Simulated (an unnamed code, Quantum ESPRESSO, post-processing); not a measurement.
# 5 layers of MgO(001) between Pd(100) leads: ballistic transmission, part 4 of 4

How well does the junction conduct in the ballistic limit? It is: 5 layers of MgO(001) between Pd(100) leads.

Quantum ESPRESSO 7.5; plane-wave DFT, LDA, GBRV ultrasoft pseudopotentials; cross-check by the unnamed code with PAW datasets.

So far. Step 2 (Self-consistent run): The run needed 50 iterations to bring the estimated error under 1e-07 Ry; the largest force on any atom, held or free, is 1.27 eV/Å.

## Step 5: The same in the unnamed code

A second code with its own PAW datasets, on the same atoms.

Level of this step: plane-wave DFT, LDA, unnamed-code PAW (unnamed code).

input.yaml reads:

```yaml
crystal:
  lattice:
    - [2.7860007179, 0.0, 0.0]
    - [0.0, 2.7860007179, 0.0]
    - [0.0, 0.0, 44.72]
  atoms:
    - { symbol: Pd, position: [0.0, 0.0, 0.0] }
    - { symbol: Pd, position: [0.5, 0.5, 0.0440518784] }
    - { symbol: Pd, position: [0.0, 0.0, 0.0881037567] }
    - { symbol: Pd, position: [0.5, 0.5, 0.1321556351] }
    - { symbol: Pd, position: [0.0, 0.0, 0.1762075134] }
    - { symbol: Pd, position: [0.5, 0.5, 0.2202593918] }
    - { symbol: Pd, position: [0.0, 0.0, 0.2643112701] }
    - { symbol: Pd, position: [0.5, 0.5, 0.3083631485] }
    - { symbol: O, position: [0.5, 0.5, 0.3575581395] }
    - { symbol: Mg, position: [0.0, 0.0, 0.3575581395] }
    - { symbol: O, position: [0.0, 0.0, 0.4067531306] }
    - { symbol: Mg, position: [0.5, 0.5, 0.4067531306] }
    - { symbol: O, position: [0.5, 0.5, 0.4559481216] }
    - { symbol: Mg, position: [0.0, 0.0, 0.4559481216] }
    - { symbol: O, position: [0.0, 0.0, 0.5051431127] }
    - { symbol: Mg, position: [0.5, 0.5, 0.5051431127] }
    - { symbol: O, position: [0.5, 0.5, 0.5543381038] }
    - { symbol: Mg, position: [0.0, 0.0, 0.5543381038] }
    - { symbol: Pd, position: [0.5, 0.5, 0.6035330948] }
    - { symbol: Pd, position: [0.0, 0.0, 0.6475849732] }
    - { symbol: Pd, position: [0.5, 0.5, 0.6916368515] }
    - { symbol: Pd, position: [0.0, 0.0, 0.7356887299] }
    - { symbol: Pd, position: [0.5, 0.5, 0.7797406082] }
    - { symbol: Pd, position: [0.0, 0.0, 0.8237924866] }
    - { symbol: Pd, position: [0.5, 0.5, 0.8678443649] }
    - { symbol: Pd, position: [0.0, 0.0, 0.9118962433] }
    - { symbol: Pd, position: [0.5, 0.5, 0.9559481216] }
kpoints:
  mp_grid: { grid: [9, 9, 1] }
hamiltonian:
  xc: lda
scf:
  occupations: { method: fermi_dirac, width: 0.1 }
  convergence: { dr2_threshold: 1.0e-08 }
output:
  transmission: { leads: [[0, 2]], e_range: [-0.4, 0.4], de: 0.4, kmesh: [10, 10] }
  write_potential: true
  write_density: true
  volumetric_format: npy
```

Launch:

```console
$ dft run input.yaml --threads 4 --pin off --max-ram 8192MiB --backend cpu --events-out ev --progress --plain --runs-dir out
```

Numbers of over 12 decimals in the logs are rounded to 6 here.

The log of the run:

```text
Engine: dft, aarch64-unknown-linux-gnu
Pseudopotentials: kind: paw
Pseudopotential: Pd, paw, valence charge 18, recommended cutoff 420 eV (normal), Pd.paw
Pseudopotential: O, paw, valence charge 6, recommended cutoff 420 eV (normal), O.paw
Pseudopotential: Mg, paw, valence charge 10, recommended cutoff 420 eV (normal), Mg.paw
Functional definition: SPW92
  exchange = slater_x
  correlation = pw_c
Crystal: 27 atoms, lattice volume = 347.108 Å³
Basis set: ecut = 420 eV, 6889 PW (Γ)
Bands: 232, of which v1, the nominal top of the filled ones, is band 193 counted from 1 (192 counted from 0)
Symmetry: 16 space group operations
Space group: P4/mmm (ITA 123), of the structure as read, at distance tolerance 7.0e-5 Å
k-points: 15 of 81
Non-local potential: Pd, projectors of the file, l = 0: 2, l = 1: 2, l = 2: 2, l = 3: 1
Non-local potential: O, projectors of the file, l = 0: 2, l = 1: 2, l = 2: 1
Non-local potential: Mg, projectors of the file, l = 0: 3, l = 1: 2, l = 2: 1
PAW form: soft (Blöchl's): semilocal exchange-correlation on the pseudo side does not see the compensation charge
PAW frozen core: Pd, regenerated for the run's functional, and the local potential with it (the file was generated under x = pbe(κ = 0.804, μ = 0.219515), c = pbe(β = 0.066725))
PAW frozen core: O, regenerated for the run's functional, and the local potential with it (the file was generated under x = pbe(κ = 0.804, μ = 0.219515), c = pbe(β = 0.066725))
PAW frozen core: Mg, regenerated for the run's functional, and the local potential with it (the file was generated under x = pbe(κ = 0.804, μ = 0.219515), c = pbe(β = 0.066725))
PAW one-centre angular grid: Pd, 590 points (default); XC on 64 Gauss nodes
PAW one-centre angular grid: O, 110 points (default); XC on 64 Gauss nodes
PAW one-centre angular grid: Mg, 110 points (default); XC on 64 Gauss nodes
Initial density: superposition of atomic densities (neutral atoms: chi_scale 0, normalization atom), corrected by the library's trained network
Initial wavefunctions: pseudopotential atomic-orbital guess
Functional: x = slater, c = lda
SCF iter   1: F=—  HF=-128655.988278 eV  |F-HF|=—  |Δ(HF+E_count)|=         —  Δρ=2.74e-2  dr2=1.06e2  ethr=1.77e-3  ⟨swp⟩=5.5  Hψ=12627  notcnv=0  defer=85
preconditioner: auto → Kerker (q_TF=auto, 2.777 Å⁻¹)  [metal: Δε(μ)=0.002 eV  Ē_g=9.584 eV  σ=0.100 eV  W_gap=0.01  n_scr=130 (ndim 8)  ℏωp=28.9 eV  f_vac=0.000  D(μ)=33.60/eV (n_scr^D=418)]
SCF iter   2: F=—  HF=-128655.644972 eV  |F-HF|=—  |Δ(HF+E_count)|=   3.43e-1  Δρ=1.06e-2  dr2=3.03e1  ethr=1.77e-3  ⟨swp⟩=1.0  Hψ=4005  notcnv=0  defer=135
SCF iter   3: F=—  HF=-128655.538860 eV  |F-HF|=—  |Δ(HF+E_count)|=   1.06e-1  Δρ=2.56e-3  dr2=2.46e0  ethr=1.77e-3  ⟨swp⟩=1.0  Hψ=3149  notcnv=0  defer=135
SCF iter   4: F=—  HF=-128655.523598 eV  |F-HF|=—  |Δ(HF+E_count)|=   1.53e-2  Δρ=9.95e-4  dr2=6.47e-1  ethr=6.37e-4  ⟨swp⟩=1.0  Hψ=3149  notcnv=0  defer=238
SCF iter   5: F=—  HF=-128655.520324 eV  |F-HF|=—  |Δ(HF+E_count)|=   3.27e-3  Δρ=7.23e-4  dr2=1.28e-1  ethr=1.68e-4  ⟨swp⟩=1.0  Hψ=3149  notcnv=0  defer=238
SCF iter   6: F=—  HF=-128655.517949 eV  |F-HF|=—  |Δ(HF+E_count)|=   2.37e-3  Δρ=5.05e-4  dr2=9.89e-2  ethr=3.31e-5  ⟨swp⟩=1.0  Hψ=3149  notcnv=0  defer=238
SCF iter   7: F=—  HF=-128655.514044 eV  |F-HF|=—  |Δ(HF+E_count)|=   3.91e-3  Δρ=5.33e-4  dr2=3.77e-2  ethr=2.56e-5  ⟨swp⟩=1.0  Hψ=3601  notcnv=0  defer=284
SCF iter   8: F=—  HF=-128655.510020 eV  |F-HF|=—  |Δ(HF+E_count)|=   4.02e-3  Δρ=4.03e-4  dr2=2.31e-2  ethr=9.76e-6  ⟨swp⟩=1.5  Hψ=3771  notcnv=0  defer=324
SCF iter   9: F=—  HF=-128655.508259 eV  |F-HF|=—  |Δ(HF+E_count)|=   1.76e-3  Δρ=3.61e-4  dr2=6.81e-3  ethr=6.00e-6  ⟨swp⟩=1.3  Hψ=3784  notcnv=0  defer=322
SCF iter  10: F=—  HF=-128655.507023 eV  |F-HF|=—  |Δ(HF+E_count)|=   1.24e-3  Δρ=3.49e-4  dr2=3.85e-3  ethr=1.77e-6  ⟨swp⟩=2.0  Hψ=4681  notcnv=0  defer=322
SCF iter  11: F=—  HF=-128655.506372 eV  |F-HF|=—  |Δ(HF+E_count)|=   6.51e-4  Δρ=1.45e-4  dr2=4.87e-4  ethr=9.97e-7  ⟨swp⟩=1.7  Hψ=3920  notcnv=0  defer=322
SCF iter  12: F=—  HF=-128655.506268 eV  |F-HF|=—  |Δ(HF+E_count)|=   1.04e-4  Δρ=6.69e-5  dr2=9.30e-5  ethr=1.26e-7  ⟨swp⟩=2.0  Hψ=4177  notcnv=0  defer=322
SCF iter  13: F=—  HF=-128655.506243 eV  |F-HF|=—  |Δ(HF+E_count)|=   2.55e-5  Δρ=4.06e-5  dr2=2.28e-5  ethr=2.41e-8  ⟨swp⟩=2.0  Hψ=3868  notcnv=0  defer=322
SCF iter  14: F=—  HF=-128655.505503 eV  |F-HF|=—  |Δ(HF+E_count)|=   7.40e-4  Δρ=2.63e-5  dr2=2.69e-5  ethr=5.92e-9  ⟨swp⟩=2.0  Hψ=4892  notcnv=0  defer=322
SCF iter  15: F=—  HF=-128655.505500 eV  |F-HF|=—  |Δ(HF+E_count)|=   2.37e-6  Δρ=1.11e-5  dr2=1.88e-6  ethr=5.92e-9  ⟨swp⟩=2.0  Hψ=3659  notcnv=0  defer=322
SCF iter  16: F=—  HF=-128655.505500 eV  |F-HF|=—  |Δ(HF+E_count)|=   2.65e-7  Δρ=4.99e-6  dr2=1.19e-6  ethr=4.87e-10  ⟨swp⟩=2.0  Hψ=3964  notcnv=0  defer=322
SCF iter  17: F=—  HF=-128655.505500 eV  |F-HF|=—  |Δ(HF+E_count)|=   3.61e-8  Δρ=2.16e-6  dr2=5.18e-8  ethr=3.07e-10  ⟨swp⟩=1.0  Hψ=3155  notcnv=0  defer=322
SCF iter  18: F=-128655.505500 eV  HF=-128655.505500 eV  |F-HF|=3.17e-9  |Δ(HF+E_count)|=   9.20e-9  Δρ=5.33e-7  dr2=3.71e-9  ethr=2.59e-12  ⟨swp⟩=7.1  Hψ=12644  notcnv=0
SCF 1 converged in 18 iterations: F = -128655.505500 eV  dr2 = 3.71e-9
  greatest PAW one-centre occupation: 1.001 electrons in one spin orbital (limit 2), on the Mg atom at site 13 (counted from 0), in its partial waves of l = 1
transmission: 156 of 1533 steps passed
transmission: 308 of 1533 steps passed
[...]
transmission: 1533 of 1533 steps passed
SCF converged after 18 iterations
Free energy (F): -128655.505500 eV
Harris-Foulkes:  -128655.505500 eV  (|F-HF|=3.17e-9)
Internal energy: -128654.381711 eV  (E = F + TS)
E sigma→0 (E₀):  -128654.943606 eV
Entropy (-TS):   -1.123789 eV (-41.622 meV/atom)
Fermi energy:    16.810611 eV
--- Per-component energies (eV) ---
  E_band       = -4185.759337
  E_kinetic    = 10000.174279
  E_local      = -62292.917458  (includes V_loc(G=0)·N_el)
  E_nonlocal   = 4520.488224
  E_hartree    = 26900.168026
  E_xc         = -3365.135233
  E_vxc        = -4256.748809  (∫ρ·V_xc dr)
  E_paw        = -63674.823559  (= ΣΔE_a)
  E_vpaw       = -5957.100314  (= ΣTr[D̂ρ^β])
  E_aug_tail   = 0.015932  (compensation charges beyond the density's cutoff)
  E_ewald      = -40755.161400
  E_core_change = 12.809478  (= ΣΔE_core)
  E_smearing   = -1.123789  (= −TS)
  E_closure    = 0.000000  (closes the sum)
  Σ components = -128655.505500   (vs F -128655.505500, Δ=0.00e0)
--- Band table (eV; the first three rows and the last of 15) ---
  k-point 0: bands = [... 189 lower, 16.3801, 16.4642, 16.5486, 16.6071, 16.6071, 16.6211, 16.6791, 16.7192, ... 35 higher]
  k-point 1: bands = [... 189 lower, 16.2845, 16.3043, 16.3095, 16.4332, 16.4435, 16.5190, 16.5607, 16.6548, ... 35 higher]
  k-point 2: bands = [... 189 lower, 16.1626, 16.3092, 16.4514, 16.4785, 16.5815, 16.6879, 16.7456, 16.7638, ... 35 higher]
  k-point 14: bands = [... 189 lower, 16.9580, 16.9601, 16.9848, 17.0320, 19.4401, 19.7329, 20.1766, 20.6793, ... 35 higher]
--- Transmission ---
  basis      : 69 plane waves across, 73 finite elements along
  points     : 21, standing for a mesh of 10 x 10
  energies   : 3 from -0.400000 to 0.400000 eV about the Fermi level, 0.400000 eV apart; the leads are filled to 0.000000 eV, and channels, transmission and decay are at 0.000000 eV
  crystal 0  : Pd2, at the sites [0, 2], period 3.9400 Å, over 33.49 Å; its Hamiltonian steps by up to 1.4 meV
    offset         : up to 0.0000 Å between an atom of the period and one for which it stands
    channels       : 1.530000e0 a spin
    conductance    : none, the energies end too early or step too widely for 300 K: set another output.transmission.e_range or a lower de, or, where they end at an eighth of basis.ecutwfc, a higher one
    slowest decay  : 0.0397 /Å at (0.5000, 0.0000)
  junction   : crystal 0 to crystal 0, -1.68 to 39.10 Å
    transmission   : 9.416042e-5 a spin
    conductance    : none, the energies end too early or step too widely for 300 K: set another output.transmission.e_range or a lower de, or, where they end at an eighth of basis.ecutwfc, a higher one
```

It took 43 s on 4 threads of Arm Neoverse V2, shared host; peak memory 2 GiB; 2.5 min of CPU time.

Read from the output:

```
free energy                                  : -128655.5055 eV
energy at zero smearing                      : -128654.9436 eV
smearing term TS                             : 1.124 eV
Fermi energy                                 : 16.81 eV
symmetry operations                          : 16
transmission at the Fermi level, one spin    : 9.42e-5
lead channels at the Fermi level, one spin   : 1.53
step of the lead's Hamiltonian over a period : 1.4 meV
```

Per spin; mean over the k mesh across the current. The transmission, zone mean by energy, zero at the Fermi level:

| energy (eV) | transmission, zone mean |
| --- | --- |
| -0.400 | 5.1e-5 |
| 0.000 | 9.4e-5 |
| 0.400 | 1.8e-4 |

Per spin; mean over the k mesh across the current. The open channels, zone mean by energy, zero at the Fermi level:

| energy (eV) | open channels, zone mean |
| --- | --- |
| -0.400 | 2.48 |
| 0.000 | 1.53 |
| 0.400 | 0.73 |

## Step 6: All levels side by side

All levels:

| step | T at the Fermi level (per spin) | conductance (G0) | r.m.s. T(E) from the first | CPU time of the step (s) | peak memory (GiB) |
| --- | --- | --- | --- | --- | --- |
| unnamed code | 9.42e-5 | - | 0 | 150.1 | 2.023 |
| pwcond | 9.70e-5 | 9.70e-5 | 4.60e-6 | - | - |
| pwcond, changed setting | 9.00e-5 | 9.00e-5 | 6.30e-6 | - | - |

Per spin; mean over the k mesh across the current. Table of transmission, zone mean by energy, zero at the Fermi level:

| energy (eV) | unnamed code | pwcond | pwcond, changed setting |
| --- | --- | --- | --- |
| -0.400 | 5.1e-5 | 5.7e-5 | 4.5e-5 |
| 0.000 | 9.4e-5 | 9.7e-5 | 9.0e-5 |
| 0.400 | 1.8e-4 | 1.7e-4 | 1.7e-4 |

## Step 7: Summary of results

- conductance by pwcond, in doubt: 9.7e-5 G₀
- conductance by the unnamed code: 9.4e-5 G₀

**Reading.** pwcond (LDA, GBRV ultrasoft) gives 9.7e-5 G₀ and the unnamed code (PAW) 9.4e-5 G₀ a cell at the Fermi level; the pwcond value is in doubt, since it shows channel counts that differ from the second code's on over 12 % of the mesh's weight. No independent third code was run. The geometry is as built, not relaxed, and the leads are short.

[Logs are printed without paths, hosts, clocks, repeated set-up lines and the standing remarks that a program may print on its own settings, such as how far it seeks lower states.]

[Hosts, paths, dates, database ids (printed as entryN), source tags and the programs' standing remarks are cut or masked in the printed files.]

[Maps of the electrostatic potential energy from the unnamed code leave out the sawtooth potential of an applied field or a dipole correction, so their vacuum need not be flat; planar profiles and work functions include it.]
